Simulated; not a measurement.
## AgGeF3 (model cell, started as cubic perovskite with Ge in the octahedra), mode at q = (0, 0, -0.5) of 185.5i cm⁻¹, pattern of space group no. 51: energy from the parent against largest atomic shift, fitted and tested on a withheld row

System: AgGeF3 (model cell, started as cubic perovskite with Ge in the octahedra), mode at q = (0, 0, -0.5) of 185.5i cm⁻¹, pattern of space group no. 51, 2 Ag, 2 Ge and 6 F in the cell. Cell as run: a = 4.264, b = 4.264, c = 8.528 Å, angles 90.0, 90.0, 90.0°, 10 atoms. From the study “AgGeF3 (model cell, started as cubic perovskite with Ge in the octahedra): following an unstable mode”.

Method: DFT PBEsol, scalar-relativistic, plane waves, PAW; PAW set soft_1. Settings shared by all rows: cutoff 420 eV, Methfessel-Paxton occupations, smearing width 0.2 eV. Each path keeps the symmetry of its pattern, so a lower phase may lie along a pattern not tried. The starting cell was built on a prototype and not taken from a measurement, so the phase need not exist.

Computed values, one withheld:

| largest atomic shift (Å) | energy from the parent (meV/atom) |
| --- | --- |
| 0 | 0.00 |
| 0.04 | -0.44 |
| 0.08 | -1.64 |
| 0.14 | -4.21 |
| 0.22 | ? |
| 0.32 | 4.95 |

**Question.** What energy from the parent should the row at largest atomic shift = 0.22 Å hold? Fit a suitable law to the other rows.

**Law.** Measured from the parent, where it is zero, the energy is expanded in even powers of the amplitude, as for a mode whose two signs are alike. In symbols, E = c2 u² + c4 u⁴ + c6 u⁶, with energy from the parent in meV/atom.

**Fit.** Least squares on 4 rows gives c2 = -276.771, c4 = 3159.56 and c6 = 149.893.

```csv
largest atomic shift (Å),computed,fit,computed − fit
0.04,-0.44,-0.435,-0.005
0.08,-1.64,-1.642,0.002
0.14,-4.21,-4.210,0.000
0.32,4.95,4.950,0.000
```

The quadratic term is negative, so the parent is unstable along this mode; the fit's minimum lies at u = 0.209 Å, 6.05 meV/atom down.

**Prediction.** At largest atomic shift = 0.22 Å the law predicts -5.977 meV/atom. The computed value is -6.00 meV/atom, 0.023 below the prediction (0.4 % of it). The row lies between fitted rows, so this is an interpolation.

Wall times in the study that this comes from, which may hold more runs than are used here (PBEsol, AgGeF3, cutoff 420 eV), all on 4 threads of Arm Neoverse V2, shared host:

| run | atoms | k-mesh | q-mesh | runs | wall time |
| --- | --- | --- | --- | --- | --- |
| SCF | 5 | 4×4×4 | – | 1 | 0.77 s |
| cell relaxation | 5 | 8×8×8 | – | 5 | 3.2 s to 4.1 min each |
| DFPT phonons | 5 | 8×8×8 | – | 1 | 40 s |
| DFPT phonons | 5 | 8×8×8 | 4×4×4 | 1 | 16 min |
| SCF | 5 | 8×8×8 | – | 18 | 1.4 to 7.5 s each |
| cell relaxation | 5 | 6×6×6 | – | 3 | 13 to 18 s each |
| DFPT phonons | 5 | 6×6×6 | – | 3 | 91 s to 2.2 min each |
| SCF | 10 | 8×8×4 | – | 13 | 6.5 to 11 s each |
| cell relaxation | 10 | 8×8×4 | – | 1 | 4.4 min |
| cell relaxation | 10 | 6×6×4 | – | 1 | 44 s |
| DFPT phonons | 10 | 6×6×4 | – | 1 | 6.4 min |

[Logs are printed without paths, hosts, clocks, repeated set-up lines and the standing remarks that a program may print on its own settings, such as how far it seeks lower states.]

[Hosts, paths, dates, database ids (printed as entryN), source tags and the programs' standing remarks are cut or masked in the printed files.]
